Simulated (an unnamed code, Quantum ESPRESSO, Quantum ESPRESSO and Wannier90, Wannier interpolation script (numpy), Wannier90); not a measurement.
# free-standing square Os monolayer, spacing 2.603 A: intrinsic spin Hall effect

Aim: the intrinsic spin Hall conductivity of free-standing square Os monolayer, spacing 2.603 A and its change with filling.

Method: PBE, plane waves, spinors with spin–orbit coupling; Wannier interpolation, in Quantum ESPRESSO and Wannier90.

## Step 1: The starting structure

The cell holds 1 atom: 1 Os. Its edges and angles: a = 2.603 Å, b = 2.603 Å, c = 14.000 Å, α = 90.0°, β = 90.0°, γ = 90.0°. model lattice. Vacuum lies along c.

 

## Step 2: Self-consistent run

Anomalous and spin Hall currents need spin–orbit coupling here, so the states are spinors from the start. The run fixes the density and the energy scale for the windows of the Wannier step. With the coupling on, the direction of the moments lowers the symmetry and decides which components may be finite.

Starting order: parallel moments, majority spin along (0.00, 0.00, 1.00).

scf.in reads:

```
&control
  calculation = 'scf', prefix = 'w', outdir = './tmp', pseudo_dir = './pseudo'
/
&system
  ibrav = 0, nat = 1, ntyp = 1
  ecutwfc = 63
  occupations = 'smearing', smearing = 'fd', degauss = 0.003675
  nbnd = 29
  noncolin = .true., lspinorb = .true.
  starting_magnetization(1) = 0.094, angle1(1) = 0.0000, angle2(1) = 0.0000
/
&electrons
  conv_thr = 1e-09, mixing_beta = 0.4, mixing_mode = 'plain', electron_maxstep = 100
/
CELL_PARAMETERS angstrom
 2.60300000 0.00000000 0.00000000
 0.00000000 2.60300000 0.00000000
 0.00000000 0.00000000 14.00000000
ATOMIC_SPECIES
 Os 1.0 Os.upf
ATOMIC_POSITIONS crystal
 Os 0.00000000 0.00000000 0.50000000
K_POINTS automatic
 8 8 1 0 0 0
```

Launch:

```
$ OMP_NUM_THREADS=1 mpirun -n 2 pw.x -nk 2 -in scf.in > scf.out
```

Output:

```text
[excerpt: banner, timings and solver notes left out]
Program PWSCF v.7.5 starts
     bravais-lattice index     =            0
     lattice parameter (alat)  =       4.9190  a.u.
     unit-cell volume          =     640.1371 (a.u.)^3
     number of atoms/cell      =            1
     number of atomic types    =            1
     number of electrons       =        16.00
     number of Kohn-Sham states=           29
     kinetic-energy cutoff     =      63.0000  Ry
     charge density cutoff     =     252.0000  Ry
     scf convergence threshold =      1.0E-09
     mixing beta               =       0.4000
     number of iterations used =            8  plain     mixing
     Exchange-correlation= PBE
                           (   1   4   3   4   0   0   0)
     Noncollinear calculation with spin-orbit
     celldm(1)=   4.918957  celldm(2)=   0.000000  celldm(3)=   0.000000
     celldm(4)=   0.000000  celldm(5)=   0.000000  celldm(6)=   0.000000
     crystal axes: (cart. coord. in units of alat)
               a(1) = (   1.000000   0.000000   0.000000 )
               a(2) = (   0.000000   1.000000   0.000000 )
               a(3) = (   0.000000   0.000000   5.378410 )
     reciprocal axes: (cart. coord. in units 2 pi/alat)
               b(1) = (  1.000000  0.000000  0.000000 )
               b(2) = (  0.000000  1.000000  0.000000 )
               b(3) = (  0.000000  0.000000  0.185929 )
     PseudoPot. # 1 for Os read from file:
     ./pseudo/Os.upf
     Pseudo is Norm-conserving + core correction, Zval = 16.0
     Generated using ONCVPSP code by D. R. Hamann
     atomic species   valence    mass     pseudopotential
     Os               16.00     1.00000     Os( 1.00)
     16 Sym. Ops., with inversion, found
   Cartesian axes
     site n.     atom                  positions (alat units)
         1        Os     tau(   1) = (   0.0000000   0.0000000   2.6892048  )
     number of k points=    15  Fermi-Dirac smearing, width (Ry)=  0.0037
                       cart. coord. in units 2pi/alat
        k(    1) = (   0.0000000   0.0000000   0.0000000), wk =   0.0156250
        k(    2) = (   0.0000000   0.1250000   0.0000000), wk =   0.0625000
        k(    3) = (   0.0000000   0.2500000   0.0000000), wk =   0.0625000
        k(    4) = (   0.0000000   0.3750000   0.0000000), wk =   0.0625000
        k(    5) = (   0.0000000  -0.5000000   0.0000000), wk =   0.0312500
        k(    6) = (   0.1250000   0.1250000   0.0000000), wk =   0.0625000
        k(    7) = (   0.1250000   0.2500000   0.0000000), wk =   0.1250000
        k(    8) = (   0.1250000   0.3750000   0.0000000), wk =   0.1250000
[... cut ...]
          k = 0.2500-0.5000 0.0000 (  5412 PWs)   bands (ev):
   -86.8297 -86.7892 -55.2925 -55.2784 -43.4023 -43.3743 -42.9147 -42.8720
    -4.7185  -4.6904  -3.8500  -3.8032  -2.4414  -2.4156  -1.7131  -1.6706
    -0.8818  -0.7319   3.7899   3.8137   6.2876   6.3261   7.9554   8.0415
     9.8396   9.8563  10.7527  10.7642  11.1827
          k = 0.3750 0.3750 0.0000 (  5433 PWs)   bands (ev):
   -86.8185 -86.7779 -55.3177 -55.3034 -43.4420 -43.4040 -42.9864 -42.9333
    -5.5092  -5.4813  -3.3557  -3.3057  -2.7666  -2.7197  -0.8276  -0.6668
     0.3646   0.3893   2.3511   2.3784   8.1381   8.1934   9.1651   9.1896
    10.2452  10.2600  11.6663  11.6666  11.7096
          k = 0.3750-0.5000 0.0000 (  5416 PWs)   bands (ev):
   -86.8105 -86.7699 -55.3366 -55.3222 -43.5041 -43.4669 -42.9912 -42.9386
    -5.8804  -5.8525  -3.5267  -3.4768  -2.8050  -2.7576  -0.6538  -0.4911
     1.1168   1.1438   5.2429   5.2686   6.5062   6.5394   9.8536   9.9525
    10.3335  10.3468  12.2814  12.2949  12.7796
          k =-0.5000-0.5000 0.0000 (  5440 PWs)   bands (ev):
   -86.8025 -86.7619 -55.3554 -55.3408 -43.5592 -43.5213 -43.0040 -42.9506
    -6.2935  -6.2659  -3.4957  -3.4443  -3.0341  -2.9873  -0.4776  -0.3111
     3.5887   3.6199   5.1198   5.1439   7.0057   7.0297  10.3715  10.3822
    11.2423  11.3726  11.3947  11.4609  13.0821
     the Fermi energy is    -1.0584 ev
!    total energy              =    -202.52785141 Ry
     estimated scf accuracy    <          4.6E-10 Ry
     smearing contrib. (-TS)   =      -0.00095976 Ry
     internal energy E=F+TS    =    -202.52689165 Ry
     The total energy is F=E-TS. E is the sum of the following terms:
     one-electron contribution =    -495.58998309 Ry
     hartree contribution      =     243.99202164 Ry
     xc contribution           =     -41.06796507 Ry
     ewald contribution        =      90.13903487 Ry
     total magnetization       =     0.00     0.00     0.10 Bohr mag/cell
     absolute magnetization    =     0.11 Bohr mag/cell
     convergence has been achieved in  15 iterations
     XML data file, charge density, pseudopotentials, collected wavefunctions
     Called by init_run:
     Called by electrons:
     Called by c_bands:
     Called by *egterg:
     Called by h_psi:
                                        0.00s GPU  (     509 calls)
     General routines
     Parallel routines
=------------------------------------------------------------------------------=
   JOB DONE.
=------------------------------------------------------------------------------=
=------------------------------------------------------------------------------=
   JOB DONE.
=------------------------------------------------------------------------------=
```

It took 61 s on 2 MPI ranks of Intel Xeon at 2.70GHz, shared host; 2 min of CPU time.

Read from the output:

| Quantity | Value |
| --- | --- |
| Fermi energy | -1.058 eV |
| magnetization | 0, 0, 0.1 μB |
| absolute magnetization | 0.11 μB |

Spin moment in the sphere by atom:

```tsv
atom	x (μB)	y (μB)	z (μB)	size
Os1	0.0000	0.0000	0.0671	0.0671
```

The largest moment falls to 0.067 μB, under the 0.15 μB that was set as the limit, so the next steps treat the state as non-magnetic and average over time reversal.

## Step 3: States along a path

A path that lies mostly off the mesh serves as the test of the interpolation.

bands.in reads:

```
&control
  calculation = 'bands', prefix = 'w', outdir = './tmp', pseudo_dir = './pseudo', verbosity = 'low'
/
&system
  ibrav = 0, nat = 1, ntyp = 1
  ecutwfc = 63
  occupations = 'smearing', smearing = 'fd', degauss = 0.003675
  nbnd = 29
  noncolin = .true., lspinorb = .true.
  starting_magnetization(1) = 0.094, angle1(1) = 0.0000, angle2(1) = 0.0000
/
&electrons
  conv_thr = 1e-09, mixing_beta = 0.4, mixing_mode = 'plain', electron_maxstep = 100, diago_full_acc = .true.
/
CELL_PARAMETERS angstrom
 2.60300000 0.00000000 0.00000000
 0.00000000 2.60300000 0.00000000
 0.00000000 0.00000000 14.00000000
ATOMIC_SPECIES
 Os 1.0 Os.upf
ATOMIC_POSITIONS crystal
 Os 0.00000000 0.00000000 0.50000000
K_POINTS crystal_b
4
 0.00000000 0.00000000 0.00000000 10
 0.00000000 0.50000000 0.00000000 10
 0.50000000 0.50000000 0.00000000 10
 0.00000000 0.00000000 0.00000000 10
```

Launch:

```
$ OMP_NUM_THREADS=1 mpirun -n 2 pw.x -nk 2 -in bands.in > bands.out
```

Output:

```text
[excerpt: banner, timings and solver notes left out]
[banner, memory and clock lines left out]
     bravais-lattice index     =            0
     lattice parameter (alat)  =       4.9190  a.u.
     unit-cell volume          =     640.1371 (a.u.)^3
     number of atoms/cell      =            1
     number of atomic types    =            1
     number of electrons       =        16.00
     number of Kohn-Sham states=           29
     kinetic-energy cutoff     =      63.0000  Ry
     charge density cutoff     =     252.0000  Ry
     Exchange-correlation= PBE
[...]
-0.0514  -0.0087   0.8681   0.9032   1.4013   1.4208   4.4246   4.4362
     5.3662   5.3741   6.0896   6.1060   8.7484
          k = 0.0000 0.0000 0.0000 (  5403 PWs)   bands (ev):
   -86.9124 -86.8716 -55.0926 -55.0801 -42.8570 -42.8062 -42.6816 -42.6425
    -7.8312  -7.8126  -5.9562  -5.9330  -3.0933  -2.9752  -0.1371  -0.0971
     0.0946   0.1419   0.2091   0.2526   1.5361   1.5674   4.3188   4.3303
     5.2263   5.2340   5.9878   6.0043   8.6054
     XML data file, pseudopotentials, collected wavefunctions
                                        0.00s GPU  (    1019 calls)
                                        0.00s GPU  (    1019 calls)
```

It took 52 s on 2 MPI ranks; 1.7 min of CPU time.

## Step 4: States on the Wannier mesh

This interface needs every point of a uniform mesh, without symmetry, and many empty states for the outer window.

nscf.in reads:

```
&control
  calculation = 'nscf', prefix = 'w', outdir = './tmp', pseudo_dir = './pseudo', verbosity = 'low'
/
&system
  ibrav = 0, nat = 1, ntyp = 1
  ecutwfc = 63
  occupations = 'smearing', smearing = 'fd', degauss = 0.003675
  nbnd = 89
  noncolin = .true., lspinorb = .true.
  starting_magnetization(1) = 0.094, angle1(1) = 0.0000, angle2(1) = 0.0000
  nosym = .true., noinv = .true.
/
&electrons
  conv_thr = 1e-09, mixing_beta = 0.4, mixing_mode = 'plain', electron_maxstep = 100, diago_full_acc = .true.
/
CELL_PARAMETERS angstrom
 2.60300000 0.00000000 0.00000000
 0.00000000 2.60300000 0.00000000
 0.00000000 0.00000000 14.00000000
ATOMIC_SPECIES
 Os 1.0 Os.upf
ATOMIC_POSITIONS crystal
 Os 0.00000000 0.00000000 0.50000000
K_POINTS crystal
25
 0.0000000000 0.0000000000 0.0000000000 0.04000000
 0.0000000000 0.2000000000 0.0000000000 0.04000000
 0.0000000000 0.4000000000 0.0000000000 0.04000000
 ... (the rest of the uniform mesh)
```

Launch:

```
$ OMP_NUM_THREADS=1 mpirun -n 2 pw.x -nk 2 -in nscf.in > nscf.out
```

Output:

```text
[excerpt: banner, timings and solver notes left out]
[banner, memory and clock lines left out]
     bravais-lattice index     =            0
     lattice parameter (alat)  =       4.9190  a.u.
     unit-cell volume          =     640.1371 (a.u.)^3
     number of atoms/cell      =            1
     number of atomic types    =            1
     number of electrons       =        16.00
     number of Kohn-Sham states=           89
     kinetic-energy cutoff     =      63.0000  Ry
     charge density cutoff     =     252.0000  Ry
[...]
22.0598  22.0768  22.3807  22.4006  23.4899  23.5018  23.5865  23.5977
    23.7260  23.7379  24.5893  24.6133  26.0290  26.0715  26.4118  26.4304
    27.0903  27.1047  27.5367  27.5573  28.8626  28.8961  29.1773  29.2015
    29.5819  29.6028  30.8499  30.8698  31.6956  31.7351  31.8343  31.8467
    32.0171
     the Fermi energy is    -1.0165 ev
     (compare with:    -1.0584 eV, computed in scf)
     XML data file, pseudopotentials, collected wavefunctions
                                        0.00s GPU  (     681 calls)
                                        0.00s GPU  (     681 calls)
```

Wall time 2.7 min (2 MPI ranks).

## Step 5: The interface to Wannier90

Overlaps between neighbouring points give spreads and the position operator; the spin matrices serve the spin current.

pw2wan.in reads:

```
&inputpp
  outdir = './tmp', prefix = 'w', seedname = 'w'
  write_mmn = .true., write_amn = .true., write_spn = .true., spn_formatted = .true.
/
```

Launch:

```
$ OMP_NUM_THREADS=1 mpirun -n 2 pw2wannier90.x -in pw2wan.in > pw2wannier90.out
```

Output:

```text
[excerpt: banner, timings and solver notes left out]
[banner, memory and clock lines left out]
     Reading nscf_save data
     ./tmp/w.save/
     IMPORTANT: XC functional enforced from input :
     Exchange-correlation= PBE
                           (   1   4   3   4   0   0   0)
     Any further DFT definition will be discarded
     Please, verify this is what you really want
     Reading collected, re-writing distributed wavefunctions
      Spin CASE ( non-collinear )
  Wannier mode is: standalone
  -----------------
  *** Reading nnkp
  -----------------
[...]
0.000000    0.000000    2.689205  1  1  1    1.000000
[... cut ...]
  *** Compute  A projections
  Number of local k points =       25
  AMN calculated
  ---------------
  *** Compute  M
  ---------------
  Number of local k points =       25
  MMN calculated
  ------------------
  *** Compute  Spin
  ------------------
  Number of local k points =       25
  SPIN calculated
  *** Orbital terms are not computed
  *** SHC terms are not computed
  ----------------
  *** Write bands
  ----------------
  *** Plot info is not printed
  *** Parity info is not printed
  ------------
  *** Stop pp
  ------------
     Internal routines:
     Internal routines:
```

It took 26 s on 2 MPI ranks; 51 s of CPU time.

## Step 6: Wannier90

The subspace is chosen for smoothness across the zone with the frozen states kept; with no localisation steps the functions are the projections of the trial orbitals on that subspace.

w.win reads:

```
num_wann = 18
num_bands = 81
exclude_bands = 1-8
dis_win_max = 28.21
dis_froz_max = 1.94
dis_num_iter = 40
dis_conv_tol = 1e-7
dis_mix_ratio = 0.8
num_iter = 0
conv_tol = 1e-6
conv_window = 4
num_print_cycles = 50
guiding_centres = true
spinors = true
spn_formatted = true
write_u_matrices = true
begin projections
f=0.000000,0.000000,0.500000:s;p;d
end projections
begin unit_cell_cart
ang
 2.60300000 0.00000000 0.00000000
 0.00000000 2.60300000 0.00000000
 0.00000000 0.00000000 14.00000000
end unit_cell_cart
begin atoms_frac
Os 0.00000000 0.00000000 0.50000000
end atoms_frac
mp_grid = 5 5 1
begin kpoints
 0.0000000000 0.0000000000 0.0000000000
 0.0000000000 0.2000000000 0.0000000000
 0.0000000000 0.4000000000 0.0000000000
 ... (the rest of the uniform mesh)
end kpoints
```

Launch:

```
$ OMP_NUM_THREADS=1 mpirun -n 2 wannier90.x w > wannier90.out
```

Output:

```text
[excerpt: banners, tables of k-points and intermediate centres left out]
                                    SYSTEM
                                    ------
                              Lattice Vectors (Ang)
                    a_1     2.603000   0.000000   0.000000
                    a_2     0.000000   2.603000   0.000000
                    a_3     0.000000   0.000000  14.000000
                   Unit Cell Volume:      94.85853  (Ang^3)
                        Reciprocal-Space Vectors (Ang^-1)
                    b_1     2.413825   0.000000   0.000000
                    b_2     0.000000   2.413825   0.000000
                    b_3     0.000000   0.000000   0.448799
 *----------------------------------------------------------------------------*
 |   Site       Fractional Coordinate          Cartesian Coordinate (Ang)     |
 +----------------------------------------------------------------------------+
 | os   1   0.00000   0.00000   0.50000   |    0.00000   0.00000   7.00000    |
 *----------------------------------------------------------------------------*
                                ------------
                                K-POINT GRID
                                ------------
[... cut ...]
 Final State
  WF centre and spread    1  ( -0.000000, -0.000000,  7.000000 )     2.05168596
  WF centre and spread    2  ( -0.000000,  0.000000,  7.000000 )     2.05404399
  WF centre and spread    3  ( -0.000000,  0.000000,  7.000000 )     2.44479428
  WF centre and spread    4  (  0.000000,  0.000000,  7.000000 )     2.45243153
  WF centre and spread    5  ( -0.000000,  0.000000,  7.000000 )     2.58115597
  WF centre and spread    6  (  0.000000, -0.000000,  7.000000 )     2.58348378
  WF centre and spread    7  (  0.000000,  0.000000,  7.000000 )     2.58115597
  WF centre and spread    8  (  0.000000, -0.000000,  7.000000 )     2.58348377
  WF centre and spread    9  ( -0.000000, -0.000000,  7.000000 )     1.03013428
  WF centre and spread   10  ( -0.000000, -0.000000,  7.000000 )     1.03520682
  WF centre and spread   11  ( -0.000000, -0.000000,  7.000000 )     1.05448565
  WF centre and spread   12  ( -0.000000,  0.000000,  7.000000 )     1.05463500
  WF centre and spread   13  ( -0.000000,  0.000000,  7.000000 )     1.05448565
  WF centre and spread   14  (  0.000000, -0.000000,  7.000000 )     1.05463500
  WF centre and spread   15  (  0.000000, -0.000000,  7.000000 )     0.85887589
  WF centre and spread   16  ( -0.000000,  0.000000,  7.000000 )     0.85904902
  WF centre and spread   17  (  0.000000,  0.000000,  7.000000 )     0.97454510
  WF centre and spread   18  (  0.000000,  0.000000,  7.000000 )     0.97541497
  Sum of centres and spreads ( -0.000000,  0.000000,126.000000 )    29.28370263
         Spreads (Ang^2)       Omega I      =    18.273596957
        ================       Omega D      =     0.012882091
                               Omega OD     =    10.997223584
    Final Spread (Ang^2)       Omega Total  =    29.283702632
 Writing checkpoint file w.chk... done
 *---------------------------------------------------------------------------*
 |                               PLOTTING                                    |
 *---------------------------------------------------------------------------*
 *===========================================================================*
 *===========================================================================*
 All done: wannier90 exiting
```

Wannier90's subspace iteration was stopped at its cap, which is common practice; the check of the interpolation is the first test of the model.

Read from the output:

```
gauge-invariant spread : 18.27 Å²
diagonal spread        : 0.01288 Å²
off-diagonal spread    : 11.00 Å²
total spread           : 29.28 Å²
```

[end of part 1 of 2]

[Logs and program files are shortened in this print: banners, set-up blocks, solver, clock and traceback lines can be left out without a mark of their own.]

[Logs are printed without paths, hosts, clocks, repeated set-up lines and the standing remarks that a program may print on its own settings, such as how far it seeks lower states.]

[Hosts, paths, dates, database ids (printed as entryN), source tags and the programs' standing remarks are cut or masked in the printed files.]

[Where a cell is said to come from a database of computed structures, the database is the Materials Project.]

[Lattice constants of own cells that a recipe calls measured were typed without a cited source.]
